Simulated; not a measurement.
# Sr on Ag(111): change of the work function, part 3 of 4

Aim: the work function of Ag(111) at several coverages of Sr (fcc site), and the dipole that each adsorbate carries.

Plane-wave DFT, PBE, built-in PAW (the session's first sound run).

So far, work function, upper face (eV): step 2 (the clean slab) 4.47; step 3 (37 atoms, coverage 0.111 ML, cell 3x3) 2.33.

**4. The covered slab, k-mesh 6×6×1, coverage 0.25 ML**

System of this step: Sr/Ag(111). The cell holds 17 atoms: 16 Ag and 1 Sr. Its edges and angles: a = 5.784 Å, b = 5.784 Å, c = 28.317 Å, α = 90.0°, β = 90.0°, γ = 60.0°. Vacuum lies along c.

Another coverage, to see how the dipoles act on each other as their distance changes.

input.yaml

```yaml
crystal:
  lattice:
    - [5.7841334702, 1.0e-10, 0.0]
    - [2.892066735, 5.0092065241, 0.0]
    - [0.0, 0.0, 28.316694211]
  atoms:
    - { symbol: Ag, position: [0.0, 0.0, 0.3178337108] }
    - { symbol: Ag, position: [0.1666666667, 0.1666666667, 0.4012248929] }
    - { symbol: Ag, position: [0.3333333333, 0.3333333333, 0.4855808001] }
    - { symbol: Ag, position: [0.0, 0.0, 0.5707319201] }
    - { symbol: Ag, position: [0.0, 0.5, 0.3178337108] }
    - { symbol: Ag, position: [0.1666666667, 0.6666666667, 0.4012248929] }
    - { symbol: Ag, position: [0.3333333333, 0.8333333333, 0.4855808001] }
    - { symbol: Ag, position: [0.0, 0.5, 0.5707319201] }
    - { symbol: Ag, position: [0.5, 0.0, 0.3178337108] }
    - { symbol: Ag, position: [0.6666666667, 0.1666666667, 0.4012248929] }
    - { symbol: Ag, position: [0.8333333333, 0.3333333333, 0.4855808001] }
    - { symbol: Ag, position: [0.5, 0.0, 0.5707319201] }
    - { symbol: Ag, position: [0.5, 0.5, 0.3178337108] }
    - { symbol: Ag, position: [0.6666666667, 0.6666666667, 0.4012248929] }
    - { symbol: Ag, position: [0.8333333333, 0.8333333333, 0.4855808001] }
    - { symbol: Ag, position: [0.5, 0.5, 0.5707319201] }
    - { symbol: Sr, position: [0.1666666667, 0.1666666667, 0.6821662892] }
kpoints:
  mp_grid: { grid: [6, 6, 1] }
hamiltonian:
  xc: pbe
scf:
  occupations: { method: fermi_dirac, width: 0.1 }
  convergence: { dr2_threshold: 1.0e-08 }
efield:
  axis: 3
  dipole_correction: true
  ramp_position: 0.97
  ramp_width: 0.06
relax:
  f_tol: 0.02
  max_steps: 60
  constraints: [{ sites: [0, 1, 4, 5, 8, 9, 12, 13] }]
output:
  bader: true
  dos: { projected: true, e_range: [-8, 4] }
  write_potential: true
  write_density: true
  volumetric_format: npy
  elf: true
```

Started as:

```sh
$ dft run input.yaml --threads 4 --pin off --max-ram 12288MiB --backend cpu --events-out ev --progress --plain --runs-dir out
```

Numbers of over 12 decimals in the logs are rounded to 6 here.

What it wrote:

```text
[...]
Crystal: 17 atoms, lattice volume = 820.446 Å³
Basis set: ecut = 420 eV, 16079 PW (Γ), exchange–correlation on 80×80×384 points (8 copies of the dense FFT grid, shifted against one another)
Bands: 189, of which v1, the nominal top of the filled ones, is band 157 counted from 1 (156 counted from 0)
Symmetry: 6 space group operations
[...]
k-points: 7 of 36 (time reversal used)
[...]
SCF iter   1: F=—  HF=-124990.629895 eV  |F-HF|=—  |Δ(HF+E_count)|=         —  Δρ=2.59e-3  dr2=3.97e0  ethr=1.77e-3  p=0.396 e·Å  D=8.73e-2 V/Å  ΔV_dip=-2.47 eV  dr2_dipole=3.40e0  V_vac-E_F(+/−)=2.10/4.57 eV  ⟨swp⟩=8.6  Hψ=5748  notcnv=0  defer=46
[...]
SCF iter  11: F=-124990.481111 eV  HF=-124990.481111 eV  |F-HF|=1.27e-9  |Δ(HF+E_count)|=   6.64e-9  Δρ=4.01e-7  dr2=4.50e-9  ethr=3.18e-12  p=0.258 e·Å  D=5.68e-2 V/Å  ΔV_dip=-1.61 eV  dr2_dipole=2.44e-10  V_vac-E_F(+/−)=2.83/4.44 eV  ⟨swp⟩=14.9  Hψ=10489  notcnv=0
SCF 1 converged in 11 iterations: F = -124990.481111 eV  dr2 = 4.50e-9
[...]
relax step   1: F+E_penalty+E_count = -124990.48111146 eV  Δ(F+E_penalty+E_count) = +0.000e0 eV  max|allowed force component| = 7.885e-1 eV/Å  Δτ_max = 0.0000 Å  (11 SCF iters, accepted)
[...]
SCF iter  10: F=-124990.600976 eV  HF=-124990.600976 eV  |F-HF|=4.87e-9  |Δ(HF+E_count)|=   7.39e-9  Δρ=6.32e-7  dr2=8.33e-9  ethr=3.18e-12  p=0.270 e·Å  D=5.96e-2 V/Å  ΔV_dip=-1.69 eV  dr2_dipole=4.62e-10  V_vac-E_F(+/−)=2.76/4.45 eV  ⟨swp⟩=13.6  Hψ=10230  notcnv=0
SCF 2 converged in 10 iterations: F = -124990.600976 eV  dr2 = 8.33e-9
relax step   2: F+E_penalty+E_count = -124990.60097595 eV  Δ(F+E_penalty+E_count) = -1.199e-1 eV  max|allowed force component| = 7.317e-1 eV/Å  Δτ_max = 0.1338 Å  (10 SCF iters, accepted)
SCF iter   1: F=—  HF=-124990.742363 eV  |F-HF|=—  |Δ(HF+E_count)|=         —  Δρ=1.51e-3  dr2=6.56e-2  ethr=1.62e-4  p=0.270 e·Å  D=5.96e-2 V/Å  ΔV_dip=-1.69 eV  dr2_dipole=1.05e-2  V_vac-E_F(+/−)=2.77/4.46 eV  ⟨swp⟩=10.0  Hψ=4777  notcnv=0  defer=86
[...]
SCF iter  10: F=-124990.732291 eV  HF=-124990.732291 eV  |F-HF|=2.78e-9  |Δ(HF+E_count)|=   3.87e-9  Δρ=5.00e-7  dr2=6.74e-9  ethr=3.18e-12  p=0.294 e·Å  D=6.48e-2 V/Å  ΔV_dip=-1.83 eV  dr2_dipole=1.19e-9  V_vac-E_F(+/−)=2.63/4.47 eV  ⟨swp⟩=14.1  Hψ=10342  notcnv=0
SCF 3 converged in 10 iterations: F = -124990.732291 eV  dr2 = 6.74e-9
relax step   3: F+E_penalty+E_count = -124990.73229089 eV  Δ(F+E_penalty+E_count) = -1.313e-1 eV  max|allowed force component| = 4.049e-1 eV/Å  Δτ_max = 0.1950 Å  (10 SCF iters, accepted)
[...]
relax step   4: F+E_penalty+E_count = -124990.78779243 eV  Δ(F+E_penalty+E_count) = -5.550e-2 eV  max|allowed force component| = 9.800e-2 eV/Å  Δτ_max = 0.1948 Å  (10 SCF iters, accepted)
[...]
relax step   5: F+E_penalty+E_count = -124990.79891271 eV  Δ(F+E_penalty+E_count) = -1.112e-2 eV  max|allowed force component| = 3.686e-2 eV/Å  Δτ_max = 0.1157 Å  (9 SCF iters, accepted)
SCF iter   1: F=—  HF=-124990.800243 eV  |F-HF|=—  |Δ(HF+E_count)|=         —  Δρ=4.92e-4  dr2=2.24e-3  ethr=6.11e-6  p=0.323 e·Å  D=7.13e-2 V/Å  ΔV_dip=-2.02 eV  dr2_dipole=3.36e-4  V_vac-E_F(+/−)=2.47/4.49 eV  ⟨swp⟩=3.0  Hψ=2586  notcnv=0  defer=97
[...]
SCF iter   8: F=-124990.800257 eV  HF=-124990.800257 eV  |F-HF|=5.53e-10  |Δ(HF+E_count)|=   2.14e-9  Δρ=6.19e-7  dr2=7.64e-9  ethr=3.18e-12  p=0.324 e·Å  D=7.15e-2 V/Å  ΔV_dip=-2.03 eV  dr2_dipole=4.27e-10  V_vac-E_F(+/−)=2.46/4.49 eV  ⟨swp⟩=13.3  Hψ=10446  notcnv=0
SCF 6 converged in 8 iterations: F = -124990.800257 eV  dr2 = 7.64e-9
relax step   6: F+E_penalty+E_count = -124990.80025694 eV  Δ(F+E_penalty+E_count) = -1.344e-3 eV  max|allowed force component| = 1.078e-2 eV/Å  Δτ_max = 0.0319 Å  (8 SCF iters, accepted)
[...]
SCF converged after 8 iterations
Free energy (F): -124990.800257 eV
[...]
Internal energy: -124990.551454 eV  (E = F + TS)
E sigma→0 (E₀):  -124990.675855 eV
Entropy (-TS):   -0.248803 eV (-14.635 meV/atom)
Fermi energy:    4.109577 eV
Dipole field:    D = 0.071507 V/Å  (p = 0.324220 e·Å, saw-weighted, corrected)
Work function:   Φ+ = 2.4606 eV   Φ− = 4.4855 eV
[...]
--- Forces (eV/Å), atoms counted from 1 ---
  atom   1  Ag     0.01326005     0.00765570    -0.15770105
  atom   2  Ag     0.00000000     0.00000000     0.20421563
  atom   3  Ag    -0.00043475    -0.00025100     0.00129035
  atom   4  Ag    -0.00140550    -0.00081147    -0.00449850
  atom   5  Ag     0.00000000    -0.01531139    -0.15770105
  atom   6  Ag     0.04320903    -0.02494675     0.14865315
  atom   7  Ag    -0.00000000     0.00050201     0.00129035
  atom   8  Ag    -0.00000000     0.00162294    -0.00449850
  atom   9  Ag    -0.01326005     0.00765570    -0.15770105
  atom  10  Ag    -0.00000000     0.04989349     0.14865315
  atom  11  Ag     0.00043475    -0.00025100     0.00129035
  atom  12  Ag     0.00140550    -0.00081147    -0.00449850
  atom  13  Ag    -0.00000000     0.00000000    -0.18073232
  atom  14  Ag    -0.04320903    -0.02494675     0.14865315
  atom  15  Ag    -0.00000000    -0.00000000     0.00120906
  atom  16  Ag     0.00000000    -0.00000000     0.00126493
  atom  17  Sr    -0.00000000     0.00000000     0.01078238
  max |Σ_I F_I| component: 2.84e-5 eV/Å
--- Band table (eV; the first three rows and the last of 7) ---
  k-point 0: bands = [... 153 lower, 4.1075, 4.1560, 4.1560, 4.4465, 4.7388, 4.8207, 4.8207, 5.2737, ... 28 higher]
  k-point 1: bands = [... 153 lower, 3.3946, 3.8877, 3.9611, 3.9810, 4.4735, 4.5444, 4.6176, 4.7377, ... 28 higher]
  k-point 2: bands = [... 153 lower, 3.2257, 3.3650, 3.7980, 3.8158, 4.3468, 4.3833, 4.4243, 5.2262, ... 28 higher]
  k-point 6: bands = [... 153 lower, 1.5748, 2.8772, 2.9026, 2.9048, 4.6398, 4.7222, 4.7428, 5.3035, ... 28 higher]
--- Relaxed structure (6 steps of the walk, 6 accepted, 0 SCFs on fresh bases) ---
  F+E_penalty+E_count = -124990.80025694 eV   max|allowed force component| = 1.078e-2 eV/Å
  atoms:
[...]
- { symbol: Ag, position: [0.166667, 0.166667, 0.4012248929] }
    - { symbol: Ag, position: [0.334640, 0.334640, 0.486349] }
    - { symbol: Ag, position: [-0.00220529, -0.00220529, 0.569816] }
    - { symbol: Ag, position: [0.0, 0.500000, 0.317834] }
    - { symbol: Ag, position: [0.166667, 0.666667, 0.4012248929] }
    - { symbol: Ag, position: [0.334640, 0.830720, 0.486349] }
    - { symbol: Ag, position: [-0.00220529, 0.504411, 0.569816] }
    - { symbol: Ag, position: [0.5, -1.7959490104895715e-17, 0.317834] }
    - { symbol: Ag, position: [0.666667, 0.166667, 0.4012248929] }
    - { symbol: Ag, position: [0.830720, 0.334640, 0.486349] }
    - { symbol: Ag, position: [0.504411, -0.00220529, 0.569816] }
    - { symbol: Ag, position: [0.500000, 0.500000, 0.317834] }
    - { symbol: Ag, position: [0.666667, 0.666667, 0.4012248929] }
    - { symbol: Ag, position: [0.833333, 0.833333, 0.484330] }
    - { symbol: Ag, position: [0.500000, 0.500000, 0.583046] }
    - { symbol: Sr, position: [0.166667, 0.166667, 0.661780] }
--- Bader charges: 17 sites ---
  site symbol  charge [e]  shift [e]
     0     Ag     -0.0166     0.0000
     1     Ag      0.0198     0.0000
     2     Ag      0.0022     0.0000
     3     Ag     -0.2349     0.0000
     4     Ag     -0.0165     0.0000
     5     Ag      0.0195     0.0000
     6     Ag      0.0022     0.0000
     7     Ag     -0.2348     0.0000
     8     Ag     -0.0166     0.0000
     9     Ag      0.0195     0.0000
    10     Ag      0.0022     0.0000
    11     Ag     -0.2348     0.0000
    12     Ag     -0.0172     0.0000
    13     Ag      0.0195     0.0000
    14     Ag     -0.0181     0.0000
    15     Ag     -0.2762     0.0000
    16     Sr      0.9805     0.0000
  estimated error of the sums over rays = 2.3e-4 e
```

The job ended after 4.4 min (4 threads of Intel Xeon Platinum 8259CL at 2.50GHz (Skylake/Cascade Lake), shared host; peak memory 3.6 GiB; 17 min of CPU time).

The steps of the relaxation:

| step | energy less that of the first step (eV) | largest force component (eV/Å) |
| --- | --- | --- |
| 1 | 0.0000 | 0.7885 |
| 2 | -0.1199 | 0.7317 |
| 3 | -0.2512 | 0.4049 |
| 4 | -0.3067 | 0.0980 |
| 5 | -0.3178 | 0.0369 |
| 6 | -0.3191 | 0.0108 |

The run keeps the 6 symmetry operations that it works with, so distortions that break them were not tested.

The atoms that moved most (Å):

```
atom      dx      dy      dz  length
Sr17   0.000   0.000  -0.577   0.577
Ag16   0.000   0.000   0.349   0.349
Ag15   0.000   0.000  -0.035   0.035
 Ag4  -0.019  -0.011  -0.026   0.034
Ag12   0.019  -0.011  -0.026   0.034
 Ag8   0.000   0.022  -0.026   0.034
Ag11  -0.011   0.007   0.022   0.025
 Ag7   0.000  -0.013   0.022   0.025
```

The relaxed structure:

```cif
data_structure
_symmetry_space_group_name_H-M 'P 1'
_symmetry_Int_Tables_number 1
_cell_length_a 5.7841
_cell_length_b 5.7841
_cell_length_c 28.3167
_cell_angle_alpha 90.000
_cell_angle_beta 90.000
_cell_angle_gamma 60.000
_cell_volume 820.45
loop_
_atom_site_label
_atom_site_type_symbol
_atom_site_fract_x
_atom_site_fract_y
_atom_site_fract_z
_atom_site_occupancy
Ag1 Ag 0.00000 0.00000 0.31783 1
Ag2 Ag 0.16667 0.16667 0.40122 1
Ag3 Ag 0.33464 0.33464 0.48635 1
Ag4 Ag 0.99779 0.99779 0.56982 1
Ag5 Ag 0.00000 0.50000 0.31783 1
Ag6 Ag 0.16667 0.66667 0.40122 1
Ag7 Ag 0.33464 0.83072 0.48635 1
Ag8 Ag 0.99779 0.50441 0.56982 1
Ag9 Ag 0.50000 0.00000 0.31783 1
Ag10 Ag 0.66667 0.16667 0.40122 1
Ag11 Ag 0.83072 0.33464 0.48635 1
Ag12 Ag 0.50441 0.99779 0.56982 1
Ag13 Ag 0.50000 0.50000 0.31783 1
Ag14 Ag 0.66667 0.66667 0.40122 1
Ag15 Ag 0.83333 0.83333 0.48433 1
Ag16 Ag 0.50000 0.50000 0.58305 1
Sr17 Sr 0.16667 0.16667 0.66178 1
```

This step gave:

| Quantity | Value |
| --- | --- |
| energy at zero smearing | -124990.6759 eV |
| work function, upper face | 2.461 eV |
| work function, lower face | 4.485 eV |
| dipole along the normal | 0.3242 e·Å |
| step between the vacuum levels | -2.025 eV |

Running mean over 2.361 Å of the planar mean; the ramp of the sawtooth is left out. Electron's electrostatic potential energy less the Fermi level against z:

| z (Å) | electron's electrostatic potential energy less the Fermi level (eV) |
| --- | --- |
| 3.5 | 4.49 |
| 4.0 | 4.49 |
| 4.5 | 4.48 |
| 5.0 | 4.48 |
| 5.5 | 4.46 |
| 6.0 | 4.41 |
| 6.5 | 4.23 |
| 7.0 | 3.51 |
| 7.5 | 1.23 |
| 8.0 | -2.23 |
| 8.5 | -4.91 |
| 9.0 | -5.84 |
| 9.5 | -5.99 |
| 10.0 | -6.03 |
| 10.5 | -6.05 |
| 11.0 | -6.06 |
| 11.5 | -6.02 |
| 12.0 | -5.88 |
| 12.5 | -5.77 |
| 13.0 | -5.80 |
| 13.5 | -5.92 |
| 14.0 | -5.89 |
| 14.5 | -5.58 |
| 15.0 | -5.30 |
| 15.5 | -5.43 |
| 16.0 | -5.80 |
| 16.5 | -5.76 |
| 17.0 | -4.67 |
| 17.5 | -3.31 |
| 18.0 | -2.57 |
| 18.5 | -2.45 |
| 19.0 | -2.55 |
| 19.5 | -2.02 |
| 20.0 | -0.376 |
| 20.5 | 1.16 |
| 21.0 | 1.83 |
| 21.5 | 2.15 |
| 22.0 | 2.31 |
| 22.5 | 2.39 |
| 23.0 | 2.43 |
| 23.5 | 2.45 |
| 24.0 | 2.45 |
| 24.5 | 2.46 |
| 25.0 | 2.46 |

The density of states has structure finer than the step of the table below, so its rows give means over 0.5 eV, whole bins alone (the curve runs from -8 to 1.98 eV). Peaks (eV: height): -4.96: 82.8, -4.87: 84.0, -4.45: 83.0, -3.85: 85.2, -3.22: 89.8, -3.07: 87.8, -2.95: 84.1.

The density of states by energy, zero at the Fermi level; means over each step:

```csv
energy (eV),density of states (states/eV a cell)
-7.5,0.0444
-7.0,1.16
-6.5,2.11
-6.0,28.0
-5.5,48.9
-5.0,40.5
-4.5,57.0
-4.0,51.5
-3.5,54.1
-3.0,45.5
-2.5,3.14
-2.0,4.75
-1.5,3.66
-1.0,5.40
-0.5,3.81
0.0,7.06
0.5,6.93
1.0,5.30
1.5,10.4
```

Projected DOS per atom over height of the atomic layer and energy from the Fermi level. Layers: Ag4 Ag4 Ag4 Ag4 Sr from below.

Ten even steps from '_' (0.00 states/eV) to '@' (4.11 states/eV), each cell a mean:
```
__________
__________
__________
________..
________..
__________
________..
__________
__________
__________
------..__
@@%%%%**__
@@**%%@@__
@@++**@@__
%%@@%%@@__
++++++**__
**##**##__
::##**--__
__________
__________
__________
__________
```
Columns: height of the atomic layer (Å) from 9 to 18.7; rows upwards: energy from the Fermi level (eV) from -7.96 to 1.95.

Electrostatic potential energy in the ca plane at fractional y = 0.167, with atoms of Ag and Sr within 0.2 Å of it. With pseudopotentials it is smooth inside the atoms' cores, unlike the true potential.

Values in eV, 8 rows by 16 columns, each cell a mean:
```
  3   4   5   1 -10   3  -9   1   3   1   4   6   7   7   7   7
  4 -13  -8   4   0   5   0   5   7   6   6   7   7   7   7   7
  3 -30 -23   5   6   7   6   7   7   7   7   7   7   7   7   7
  3 -14  -9   4   1   6   1   5   7   6   6   7   7   7   7   7
  3   4   4   1 -10   3  -9   1   4   1   4   6   7   7   7   7
  4 -13  -8   4   0   6   1   3 -10 -23  -1   5   7   7   7   7
  3 -30 -23   5   6   7   6   4 -22 -36  -7   5   7   7   7   7
  4 -15 -10   4   1   6   1   3 -11 -25  -2   5   7   7   7   7
```
Columns run along c (16.0 Å, from fractional 0.34 to 0.90 of the cell; values clipped at the 3rd and 97th percentile), rows up along a (5.8 Å). Atoms in or near the plane, at fractional coordinates: Ag at (0.40, 0.17), Ag at (0.40, 0.67), Sr at (0.66, 0.17).

ELF in the ca plane at fractional y = 0.167, with atoms of Ag and Sr within 0.2 Å of it. It is the smooth field of the valence electrons, not physical close to the nuclei.

Ten even steps from '0' (0.00) to '9' (0.85), each cell a mean:
```
21111211123432112333221123310024553210000000
21112222123432112343222100000134432100000000
21123432122222112222222211112333321000000000
21246753222221111222222222222332211000000000
22368974222221111222222222222222110000000000
22257863222221111222222222222322110000000000
21235542222222112222222221122333211000000000
21122222122332112333222210001234321100000000
22111112123442112343222111100124543110000000
21122222122332112332221257641013554210000000
21235542112222112222211699984113565321000000
21257864222211112222213984797212566421000000
22368974222221112222214961597212566421000000
21246753222211111222212898996112565421000000
21123432112222112222221489972013565321000000
```
Columns run along c (16.0 Å, from fractional 0.34 to 0.90 of the cell), rows up along a (5.8 Å). Atoms in or near the plane, at fractional coordinates: Ag at (0.40, 0.17), Ag at (0.40, 0.67), Sr at (0.66, 0.17).

Valence density in the ca plane at fractional y = 0.167, with atoms of Ag and Sr within 0.2 Å of it. It is the smooth field of the valence electrons, not physical close to the nuclei.

Ten steps, logarithmic in the rise over the least value, from '0' (0 e/Å³) to '9' (18 e/Å³), each cell a mean:
```
21111211123442112443210011100000000000000000
21111211123443112443210000000000000000000000
21134432112332111232110000000000000000000000
11258864111111111111100000000000000000000000
11379985211111001111100000000000000000000000
11369974211111001111100000000000000000000000
11246653111221111222100000000000000000000000
21122321112332112343210000000000000000000000
21111111123443112443210000000000000000000000
21122321112332112333211122210000000000000000
11246653111221111222111345431000000000000000
11369974211111101111112455542000000000000000
11379985211111001111112455552000000000000000
11258864111111111111111455542000000000000000
21134432112322111232111234320000000000000000
```
Columns run along c (16.0 Å, from fractional 0.34 to 0.90 of the cell), rows up along a (5.8 Å). Atoms in or near the plane, at fractional coordinates: Ag at (0.40, 0.17), Ag at (0.40, 0.67), Sr at (0.66, 0.17).

The relaxation took 6 steps and lowered the energy by 0.32 eV; the largest force on the free atoms ends at 0.011 eV/Å.

By hand: a sheet of dipoles makes a step −p/(ε₀A) in the electron's potential. With e/ε₀ = 180.95 V·Å, p = 0.3242 e·Å and A = 28.97 Å², that is −180.95 × (0.3242) / 28.97 = -2.025 eV, and the two vacuum levels of the run differ by -2.025 eV.

The covered face has 2.46 eV, -2.01 eV against the clean one; the bare back face has moved by +0.04 eV, a measure of how thin the slab is.

**5. Work function against coverage**

This step: plane-wave DFT, PBE, built-in PAW; work function against coverage.

The runs are now put side by side.

Numbers from this step:

* work function of the clean face: 4.469 eV
* largest change of the work function: -2.138 eV

The work function of the covered face by coverage:

```csv
coverage (adsorbates/nm²),work function of the covered face (eV)
0.00,4.47
1.53,2.33
3.45,2.46
```

The dipole per adsorbate comes from the change of the cell's dipole. Coverage, by row:

```
coverage (1/nm²)  coverage (ML)  work function (eV)  change (eV)  dipole per adsorbate, positive end outwards (debye)  mean height of the added atoms over the highest substrate atom (Å)
           1.534         0.1111               2.331       -2.138                                                3.641                                                               2.422
           3.451           0.25               2.461       -2.009                                                1.573                                                               2.229
```

(Part 3 of 4 ends here.)

[Logs are printed without paths, hosts, clocks, repeated set-up lines and the standing remarks that a program may print on its own settings, such as how far it seeks lower states.]

[Hosts, paths, dates, database ids (printed as entryN), source tags and the programs' standing remarks are cut or masked in the printed files.]

[Maps of the electrostatic potential energy from the program leave out the sawtooth potential of an applied field or a dipole correction, so their vacuum need not be flat; planar profiles and work functions include it.]
